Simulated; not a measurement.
# Collinear magnetic orders of 1 ML Ni on Rh(111), fcc site, 2 substrate layers

Does 1 ML Ni on Rh(111), fcc site, 2 substrate layers prefer parallel or opposed moments?

Program: an electronic-structure code. Level of theory: PBEsol; plane-wave spin-polarised DFT, collinear, PAW, self-consistent single point; PAW set soft_1. Results are calculated unless marked as measured.

## Step 1: Set-up

The cell holds 3 atoms: 2 Rh and 1 Ni. Its edges and angles: a = 2.684 Å, b = 2.684 Å, c = 18.257 Å, α = 90.0°, β = 90.0°, γ = 120.0°. pseudomorphic film on the measured substrate lattice, hard-sphere layer spacings, unrelaxed, 14 A of vacuum. Vacuum lies along c.

Structure file:

```cif
data_structure
_symmetry_space_group_name_H-M 'P 1'
_symmetry_Int_Tables_number 1
_cell_length_a 2.6840
_cell_length_b 2.6840
_cell_length_c 18.2567
_cell_angle_alpha 90.000
_cell_angle_beta 90.000
_cell_angle_gamma 120.000
_cell_volume 113.90
loop_
_atom_site_label
_atom_site_type_symbol
_atom_site_fract_x
_atom_site_fract_y
_atom_site_fract_z
_atom_site_occupancy
Rh1 Rh 0.00000 0.00000 0.38342 1
Rh2 Rh 0.66667 0.33333 0.50345 1
Ni3 Ni 0.33333 0.66667 0.61658 1
```

## Step 2: Order 1, typed as ferro +

A self-consistent run from these starting moments shows which magnetic state they lead to.

All moments start parallel, the simplest order.

The input, input.yaml:

```yaml
crystal:
  lattice:
    - [2.683965, 0.0, 0.0]
    - [-1.341983, 2.324382, 0.0]
    - [0.0, 0.0, 18.256736]
  atoms:
    - { symbol: Rh, position: [0.0, 0.0, 0.38342] }
    - { symbol: Rh, position: [0.666667, 0.333333, 0.503455] }
    - { symbol: Ni, position: [0.333333, 0.666667, 0.61658], spin: 1.0 }
magnetization:
  spin_polarized: true
kpoints:
  mp_grid: { grid: [14, 14, 1] }
hamiltonian:
  xc: pbesol
  pseudopotentials: { kind: paw, paw: { folder: soft_1 }, xc_functional: pbe }
scf:
  occupations: { method: fermi_dirac, width: 0.1 }
checkpoint:
  write: ground.run
  compress: false
  write_wavefunctions: false
  write_every: 100000
```

On the command line:

```bash
dft run input.yaml --threads 4 --pin off --max-ram 8192MiB --backend cpu --events-out ev --progress --plain --runs-dir out
```

Numbers of over 12 decimals in the logs are rounded to 6 here.

What it wrote:

```text
Warning: the atoms were moved onto the symmetric positions of the space group found under crystal.symmetry.tolerance 1.0e-5 (fractional; no operation is sought that the atoms, as they stand in a round, miss by more than twice it, and no atom is moved by as much as it), and the run uses the moved positions. Before a round's move an operation carried an atom to 2.68e-6 Å from where it should land, the largest such dist [...]
Engine: dft, aarch64-unknown-linux-gnu
Pseudopotentials: kind: paw
Pseudopotential: Rh, paw, valence charge 17, recommended cutoff 420 eV (normal), soft_1/Rh.paw
Pseudopotential: Ni, paw, valence charge 18, recommended cutoff 420 eV (normal), soft_1/Ni.paw
Functional definition: PBEsol
  exchange = pbesol_x
  correlation = pbesol_c
Crystal: 3 atoms, lattice volume = 113.896 Å³
Basis set: ecut = 420 eV, 2275 PW (Γ)
Bands: 32, of which v1, the nominal top of the filled ones, is band 26 counted from 1 (25 counted from 0)
Symmetry: 6 space group operations
Space group: P3m1 (ITA 156), of the structure as read, at distance tolerance 4.8e-5 Å
Magnetic group: BNS 156.49 (UNI 1279), of the structure as read, at distance tolerance 4.8e-5 Å
k-points: 24 of 196 (time reversal used)
Non-local potential: Rh, projectors of the file, l = 0: 3, l = 1: 2, l = 2: 2, l = 3: 1
Non-local potential: Ni, projectors of the file, l = 0: 3, l = 1: 2, l = 2: 3, l = 3: 1
PAW form: soft (Blöchl's): semilocal exchange-correlation on the pseudo side does not see the compensation charge
PAW frozen core: Rh, regenerated for the run's functional, and the local potential with it (the file was generated under x = pbe(κ = 0.804, μ = 0.219515), c = pbe(β = 0.066725))
PAW frozen core: Ni, regenerated for the run's functional, and the local potential with it (the file was generated under x = pbe(κ = 0.804, μ = 0.219515), c = pbe(β = 0.066725))
PAW one-centre angular grid: Rh, 590 points (default); XC on 64 Gauss nodes
PAW one-centre angular grid: Ni, 590 points (default); XC on 64 Gauss nodes
Initial density: superposition of atomic densities (neutral atoms: chi_scale 0, normalization atom)
Starting moments: Σ|m| = 1 μB on 1 of 3 sites
Initial wavefunctions: pseudopotential atomic-orbital guess
Functional: x = pbesol(κ = 0.804, μ = 0.123457), c = pbesol(β = 0.046)
SCF iter   1: F=—  HF=-18480.525259 eV  |F-HF|=—  |Δ(HF+E_count)|=         —  Δρ=4.62e-2 (↑3.33e-2 ↓4.62e-2)  dr2=1.34e1  dr2_m=2.94e-1  M=0.614 μB ∫|m|=0.655 μB  β_m=0.30  ethr=3.10e-3  ⟨swp⟩=8.3  Hψ=7384  notcnv=0
Mixer restart at iter 1: flushing history
preconditioner: auto → LDOS  [metal: Δε(μ)=0.007 eV  Ē_g=5.908 eV  σ=0.100 eV  W_gap=0.02  n_scr=12 (ndim 8)  ℏωp=18.4 eV  f_vac=0.572  D(μ)=5.38/eV (n_scr^D=58)]
spin=Collinear: LDOS preconditioning applied to the charge; magnetization (m = ρ↑ − ρ↓) channel mixes plain (no charge-response kernel on spin).
SCF iter   2: F=—  HF=-18479.882448 eV  |F-HF|=—  |Δ(HF+E_count)|=   6.43e-1  Δρ=1.96e-2 (↑1.44e-2 ↓1.96e-2)  dr2=2.28e0  dr2_m=1.85e-2  M=0.811 μB ∫|m|=0.874 μB  β_m=0.38  ethr=3.10e-3  ⟨swp⟩=2.4  Hψ=2969  notcnv=0  defer=2
SCF iter   3: F=—  HF=-18480.312101 eV  |F-HF|=—  |Δ(HF+E_count)|=   4.30e-1  Δρ=7.52e-3 (↑6.25e-3 ↓7.52e-3)  dr2=6.88e-2  dr2_m=2.75e-2  M=0.986 μB ∫|m|=1.070 μB  β_m=0.45  ethr=3.10e-3  ⟨swp⟩=2.8  Hψ=2644  notcnv=0  defer=3
SCF iter   4: F=—  HF=-18480.432919 eV  |F-HF|=—  |Δ(HF+E_count)|=   1.21e-1  Δρ=3.81e-3 (↑3.81e-3 ↓2.80e-3)  dr2=4.53e-2  dr2_m=4.47e-3  M=0.978 μB ∫|m|=1.067 μB  β_m=0.62  ethr=1.32e-4  ⟨swp⟩=2.1  Hψ=2641  notcnv=0  defer=5
SCF iter   5: F=—  HF=-18480.519219 eV  |F-HF|=—  |Δ(HF+E_count)|=   8.63e-2  Δρ=3.50e-3 (↑3.50e-3 ↓1.71e-3)  dr2=6.01e-3  dr2_m=6.43e-3  M=0.964 μB ∫|m|=1.062 μB  β_m=0.81  ethr=8.71e-5  ⟨swp⟩=2.1  Hψ=2704  notcnv=0  defer=7
SCF iter   6: F=—  HF=-18480.528631 eV  |F-HF|=—  |Δ(HF+E_count)|=   9.41e-3  Δρ=3.47e-3 (↑1.16e-3 ↓3.47e-3)  dr2=2.59e-2  dr2_m=3.44e-3  M=0.965 μB ∫|m|=1.060 μB  β_m=0.78  ethr=1.16e-5  ⟨swp⟩=2.6  Hψ=3455  notcnv=0  defer=7
SCF iter   7: F=—  HF=-18480.527701 eV  |F-HF|=—  |Δ(HF+E_count)|=   9.30e-4  Δρ=6.56e-4 (↑5.05e-4 ↓6.56e-4)  dr2=2.53e-3  dr2_m=1.33e-4  M=0.981 μB ∫|m|=1.074 μB  β_m=0.61  ethr=1.16e-5  ⟨swp⟩=2.9  Hψ=3384  notcnv=0  defer=7
SCF iter   8: F=—  HF=-18480.527103 eV  |F-HF|=—  |Δ(HF+E_count)|=   5.98e-4  Δρ=3.43e-4 (↑2.78e-4 ↓3.43e-4)  dr2=4.84e-5  dr2_m=8.24e-5  M=0.985 μB ∫|m|=1.077 μB  β_m=0.81  ethr=4.86e-6  ⟨swp⟩=2.0  Hψ=2360  notcnv=0  defer=7
SCF iter   9: F=—  HF=-18480.527218 eV  |F-HF|=—  |Δ(HF+E_count)|=   1.14e-4  Δρ=2.61e-4 (↑2.26e-4 ↓2.61e-4)  dr2=4.57e-5  dr2_m=5.00e-5  M=1.000 μB ∫|m|=1.091 μB  β_m=0.90  ethr=9.31e-8  ⟨swp⟩=3.1  Hψ=3569  notcnv=0  defer=7
SCF iter  10: F=—  HF=-18480.527267 eV  |F-HF|=—  |Δ(HF+E_count)|=   4.94e-5  Δρ=2.30e-4 (↑1.09e-4 ↓2.30e-4)  dr2=6.82e-5  dr2_m=2.15e-5  M=1.014 μB ∫|m|=1.104 μB  β_m=0.85  ethr=8.80e-8  ⟨swp⟩=2.0  Hψ=2563  notcnv=0  defer=7
SCF iter  11: F=—  HF=-18480.527276 eV  |F-HF|=—  |Δ(HF+E_count)|=   8.43e-6  Δρ=1.94e-4 (↑1.08e-4 ↓1.94e-4)  dr2=6.17e-5  dr2_m=9.83e-6  M=1.017 μB ∫|m|=1.107 μB  β_m=0.71  ethr=8.80e-8  ⟨swp⟩=2.0  Hψ=2871  notcnv=0  defer=7
SCF iter  12: F=—  HF=-18480.527274 eV  |F-HF|=—  |Δ(HF+E_count)|=   1.79e-6  Δρ=4.01e-5 (↑2.65e-5 ↓4.01e-5)  dr2=8.63e-6  dr2_m=6.94e-7  M=1.024 μB ∫|m|=1.113 μB  β_m=0.64  ethr=8.80e-8  ⟨swp⟩=2.4  Hψ=2564  notcnv=0  defer=7
SCF iter  13: F=—  HF=-18480.527274 eV  |F-HF|=—  |Δ(HF+E_count)|=   1.86e-7  Δρ=2.25e-5 (↑1.09e-5 ↓2.25e-5)  dr2=1.14e-6  dr2_m=1.52e-7  M=1.026 μB ∫|m|=1.115 μB  β_m=0.82  ethr=1.66e-8  ⟨swp⟩=2.0  Hψ=2174  notcnv=0  defer=7
SCF iter  14: F=—  HF=-18480.527274 eV  |F-HF|=—  |Δ(HF+E_count)|=   7.57e-7  Δρ=1.39e-5 (↑2.91e-6 ↓1.39e-5)  dr2=1.32e-7  dr2_m=5.91e-8  M=1.026 μB ∫|m|=1.116 μB  β_m=0.90  ethr=2.19e-9  ⟨swp⟩=2.1  Hψ=2289  notcnv=0  defer=7
SCF iter  15: F=—  HF=-18480.527274 eV  |F-HF|=—  |Δ(HF+E_count)|=   3.88e-9  Δρ=3.69e-6 (↑2.62e-6 ↓3.69e-6)  dr2=6.72e-8  dr2_m=6.59e-9  M=1.026 μB ∫|m|=1.116 μB  β_m=0.82  ethr=2.54e-10  ⟨swp⟩=2.9  Hψ=3051  notcnv=0  defer=7
SCF iter  16: F=-18480.527274 eV  HF=-18480.527274 eV  |F-HF|=3.29e-9  |Δ(HF+E_count)|=   6.65e-9  Δρ=1.34e-6 (↑1.07e-6 ↓1.34e-6)  dr2=4.74e-9  dr2_m=4.02e-10  M=1.026 μB ∫|m|=1.116 μB  ethr=1.29e-10  ⟨swp⟩=1.0  Hψ=3896  notcnv=0
SCF 1 converged in 16 iterations: F = -18480.527274 eV  dr2 = 4.74e-9
  greatest PAW one-centre occupation: 1.001 electrons in one spin orbital (limit 2), on the Ni atom at site 2 (counted from 0), in its partial waves of l = 1
SCF converged after 16 iterations
Magnetization: 1.0263 μB (26.5132 up, 25.4868 down)
Absolute magnetization: 1.1165 μB (∫|ρ↑−ρ↓|, with the PAW one-centre terms)
Spin contamination: 0.0569 ħ² per cell (⟨S²⟩ above its minimum at these occupations)
Per-site moments (μB) at R_I (Å): [(0.080584, 1.107135), (0.236298, 1.065070), (0.718225, 1.065070)]
Free energy (F): -18480.527274 eV
Harris-Foulkes:  -18480.527274 eV  (|F-HF|=3.29e-9)
Internal energy: -18480.335692 eV  (E = F + TS)
E sigma→0 (E₀):  -18480.431483 eV
Entropy (-TS):   -0.191582 eV (-63.861 meV/atom)
Fermi energy:    3.735879 eV
--- Per-component energies (eV) ---
  E_band       = -1328.651796
  E_kinetic    = 1407.671382
  E_local      = -58406.614366  (includes V_loc(G=0)·N_el)
  E_nonlocal   = 489.559756
  E_hartree    = 28502.913665
  E_xc         = -508.664819
  E_vxc        = -644.312980  (∫ρ·V_xc dr)
  E_paw        = -8705.136999  (= ΣΔE_a)
  E_vpaw       = -1180.789158  (= ΣTr[D̂ρ^β])
  E_aug_tail   = 0.000941  (compensation charges beyond the density's cutoff)
  E_ewald      = 18739.185058
  E_core_change = 0.749690  (= ΣΔE_core)
  E_smearing   = -0.191582  (= −TS)
  E_closure    = -0.000000  (closes the sum)
  Σ components = -18480.527274   (vs F -18480.527274, Δ=0.00e0)
```

Run time: 7.4 s. Hardware: 4 threads of Arm Neoverse V2, shared host; peak memory 0.4 GiB.

The column dr2 measures how far the density is from self-consistency, as an energy; F and HF (Harris–Foulkes) agree once it is small.

Site moment by atom:

| atom | site moment (μB) |
| --- | --- |
| Rh1 | 0.081 |
| Rh2 | 0.236 |
| Ni3 | 0.718 |

The run ends ferromagnetic, with moments up to 0.718 μB.

## Step 3: Start 2: antiferro q=(0,1/2,0) +−

Wavevectors q are in fractions of the reciprocal vectors of the first cell as typed.

Now an order with opposed moments, at the same cutoff and smearing.

This order needs a doubled cell of 6 atoms.

input.yaml, the sections that differ from step 2:

```yaml
crystal:
  lattice:
    - [2.683965, 0.0, 0.0]
    - [-2.683966, 4.648764, 0.0]
    - [0.0, 0.0, 18.256736]
  atoms:
    - { symbol: Rh, position: [0.0, 0.0, 0.38342] }
    - { symbol: Rh, position: [0.0, 0.5, 0.38342] }
    - { symbol: Rh, position: [0.666667, 0.1666665, 0.503455] }
    - { symbol: Rh, position: [0.666667, 0.6666665, 0.503455] }
    - { symbol: Ni, position: [0.333333, 0.3333335, 0.61658], spin: 1.0 }
    - { symbol: Ni, position: [0.333333, 0.8333335, 0.61658], spin: -1.0 }
kpoints:
  mp_grid: { grid: [14, 7, 1] }
# magnetization, hamiltonian, scf, checkpoint: as in step 2
```

What it wrote:

```text
[...]
Crystal: 6 atoms, lattice volume = 227.791 Å³
Basis set: ecut = 420 eV, 4483 PW (Γ)
Bands: 64, of which v1, the nominal top of the filled ones, is band 52 counted from 1 (51 counted from 0)
Symmetry: 2 space group operations
[...]
k-points: 32 of 98 (time reversal used)
[...]
Starting moments: Σ|m| = 2 μB on 2 of 6 sites
Starting magnetic order: antiferromagnet; a translation exchanges its spin sublattices: spin-degenerate at every k-point
[...]
SCF iter   1: F=—  HF=-36960.987607 eV  |F-HF|=—  |Δ(HF+E_count)|=         —  Δρ=4.59e-2 (↑4.59e-2 ↓4.59e-2)  dr2=2.79e1  dr2_m=1.51e0  M=0.000 μB ∫|m|=0.824 μB  β_m=0.30  ethr=3.10e-3  ⟨swp⟩=9.0  Hψ=9403  notcnv=0  defer=11
[...]
SCF iter  26: F=-36961.004418 eV  HF=-36961.004418 eV  |F-HF|=1.26e-8  |Δ(HF+E_count)|=   1.82e-8  Δρ=6.93e-7 (↑6.93e-7 ↓6.75e-7)  dr2=1.31e-8  dr2_m=3.86e-11  M=0.000 μB ∫|m|=0.013 μB  ethr=1.12e-12  ⟨swp⟩=1.2  Hψ=9678  notcnv=0
SCF 1 converged in 26 iterations: F = -36961.004418 eV  dr2 = 1.31e-8
[...]
Starting moments: Σ|m| = 2 μB on 2 of 6 sites; this step starts from the density that it was given
[...]
the translation (0, 0.5, 0) carries every atom to within crystal.symmetry.tolerance of an atom of its element with the starting moment reversed, but both spin channels are solved: the run starts from a saved state that isn't shown to keep it, or this solve from the single point that its walk made first
iter 1 solved again at ethr=2.71e-11 eV; its pass at ethr=9.62e-7 eV (dr2=2.82e-8 eV) is discarded
[...]
SCF iter   8: F=-36961.054549 eV  HF=-36961.054549 eV  |F-HF|=2.31e-8  |Δ(HF+E_count)|=  7.13e-10  Δρ=9.87e-7 (↑9.87e-7 ↓6.21e-7)  dr2=2.39e-8  dr2_m=2.70e-10  M=-2.053 μB ∫|m|=2.232 μB  ethr=2.24e-11  ⟨swp⟩=1.0  Hψ=11923  notcnv=0
SCF 2 converged in 8 iterations: F = -36961.054549 eV  dr2 = 2.39e-8
[...]
SCF iter   2: F=-36961.054549 eV  HF=-36961.054549 eV  |F-HF|=1.27e-8  |Δ(HF+E_count)|=  7.13e-10  Δρ=6.69e-7 (↑6.69e-7 ↓5.13e-7)  dr2=1.29e-8  dr2_m=1.51e-10  M=-2.053 μB ∫|m|=2.232 μB  ethr=2.31e-11  ⟨swp⟩=6.6  Hψ=9528  notcnv=0
SCF 3 converged in 2 iterations: F = -36961.054549 eV  dr2 = 1.29e-8
Starting moments: Σ|m| = 12 μB on 6 of 6 sites
SCF iter   1: F=—  HF=-36966.540844 eV  |F-HF|=—  |Δ(HF+E_count)|=         —  Δρ=1.30e-1 (↑1.30e-1 ↓1.03e-1)  dr2=1.44e2  dr2_m=1.60e1  M=3.855 μB ∫|m|=4.312 μB  β_m=0.30  ethr=3.10e-3  ⟨swp⟩=9.1  Hψ=19045  notcnv=0  defer=8
[...]
SCF iter   7: F=—  HF=-36960.778446 eV  |F-HF|=—  |Δ(HF+E_count)|=   6.59e-2  Δρ=1.51e-2 (↑1.31e-2 ↓1.51e-2)  dr2=2.14e-1  dr2_m=3.93e-1  M=2.648 μB ∫|m|=3.638 μB  β_m=0.30  ethr=3.87e-5  ⟨swp⟩=2.0  Hψ=5979  notcnv=0  defer=104
[...]
spin-set hold released at iteration 7 (site moments contracting): the magnetisation degrees of freedom join the quasi-Newton model from the next iteration; the mixer history was flushed
SCF iter   8: F=—  HF=-36960.822894 eV  |F-HF|=—  |Δ(HF+E_count)|=   4.44e-2  Δρ=1.27e-2 (↑1.27e-2 ↓1.24e-2)  dr2=5.18e-2  dr2_m=3.23e-1  M=2.476 μB ∫|m|=3.346 μB  β_m=0.60  ethr=3.87e-5  ⟨swp⟩=1.6  Hψ=4051  notcnv=0  defer=104
[...]
SCF iter  29: F=-36961.054549 eV  HF=-36961.054549 eV  |F-HF|=2.02e-8  |Δ(HF+E_count)|=   4.13e-9  Δρ=2.94e-6 (↑1.62e-6 ↓2.94e-6)  dr2=2.62e-8  dr2_m=2.16e-9  M=2.053 μB ∫|m|=2.232 μB  ethr=3.19e-11  ⟨swp⟩=1.5  Hψ=12127  notcnv=0
SCF 4 converged in 29 iterations: F = -36961.054549 eV  dr2 = 2.62e-8
[...]
WARN: the starting moments were not kept: 1 of 2 ended reversed and 1 kept their direction, counting a site from 0.1 of the cell's largest site moment. The largest reversed, site 4 (counted from 0, in the order of the report's site_moments_mub), started with +1.0 μB and closes at -7.2e-1 μB in its sphere. The starting moments cancel, and the net magnetisation is 2.1e0 μB in size, over 0.1 of its absolute magnetisatio [...]
at 1 of the mixer's solves, all of them in the SCFs whose states led to this one, it left a direction of its history that read negative out of its fit and stepped the other way along it
SCF converged after 2 iterations
Magnetization: -2.0526 μB (50.9737 up, 53.0263 down)
Absolute magnetization: 2.2328 μB (∫|ρ↑−ρ↓|, with the PAW one-centre terms)
[...]
Per-site moments (μB) at R_I (Å): [(-0.080598, 1.107135), (-0.080596, 1.107135), (-0.236276, 1.065069), (-0.236275, 1.065069), (-0.718197, 1.065069), (-0.718196, 1.065069)]
Free energy (F): -36961.054549 eV
[...]
Internal energy: -36960.671382 eV  (E = F + TS)
E sigma→0 (E₀):  -36960.862966 eV
Entropy (-TS):   -0.383166 eV (-63.861 meV/atom)
Fermi energy:    3.735864 eV
[...]
--- Band table (eV; the first three rows and the last of 64) ---
  k-point 0 ↑: bands = [... 48 lower, 3.3877, 3.4003, 3.8801, 3.9277, 4.0504, 4.1574, 4.1574, 4.5990, ... 8 higher]
  k-point 1 ↑: bands = [... 48 lower, 3.4033, 3.5717, 3.7650, 3.7940, 4.0217, 4.0384, 4.1669, 4.4235, ... 8 higher]
  k-point 2 ↑: bands = [... 48 lower, 3.1273, 3.3980, 3.4162, 3.5701, 3.7212, 3.7948, 4.0646, 4.1868, ... 8 higher]
  k-point 31 ↓: bands = [... 48 lower, 3.1412, 3.1412, 3.3824, 3.3824, 4.1721, 4.1721, 5.7747, 5.7747, ... 8 higher]
```

The job ended after 3.9 min (4 threads; peak memory 2.2 GiB).

Site moment by atom:

| atom | site moment (μB) |
| --- | --- |
| Rh1 | -0.081 |
| Rh2 | -0.081 |
| Rh3 | -0.236 |
| Rh4 | -0.236 |
| Ni5 | -0.718 |
| Ni6 | -0.718 |

The run ends ferromagnetic, with moments up to 0.718 μB; some typed moments turned over.

## Step 4: Energies of the orders

Lowest of the starts tried; no proof of the ground state; «order kept» is no where a typed moment turned over or fell under 0.15 μB. Ranking, by row:

| typed order | final state | order kept | energy over the lowest (meV an atom) | energy (meV a magnetic atom) | largest moment (μB) | net moment (μB a cell) | atoms |
| --- | --- | --- | --- | --- | --- | --- | --- |
| ferro + | ferromagnetic | yes | 0 | 0 | 0.718 | 1.026 | 3 |
| antiferro q=(0,1/2,0) +- | ferromagnetic | no | 0 | 0 | 0.718 | -2.053 | 6 |

## Step 5: Summary of results

```
lowest state found                : ferromagnetic (typed ferro +)
largest site moment in that state : 0.718 μB
net moment a cell in that state   : 1.03 μB
```

What this shows: Of the runs that finished, the ferromagnetic state from the start «ferro +» lies lowest, with moments up to 0.718 μB. 1 of 2 starts lost or turned typed moments, so their energies belong to the state reached, not the one typed.

Caveats: Only free energies at a smearing of 0.1 eV are compared; with states at the Fermi level the differences shift at zero width. Only 1 distinct collinear end states were compared; further patterns, canted and longer-period orders are not in the ranking.

[Logs and program files are shortened in this print: banners, set-up blocks, solver, clock and traceback lines can be left out without a mark of their own.]

[Logs are printed without paths, hosts, clocks, repeated set-up lines and the standing remarks that a program may print on its own settings, such as how far it seeks lower states.]

[Hosts, paths, dates, database ids (printed as entryN), source tags and the programs' standing remarks are cut or masked in the printed files.]

[Where a cell is said to come from a database of computed structures, the database is the Materials Project.]
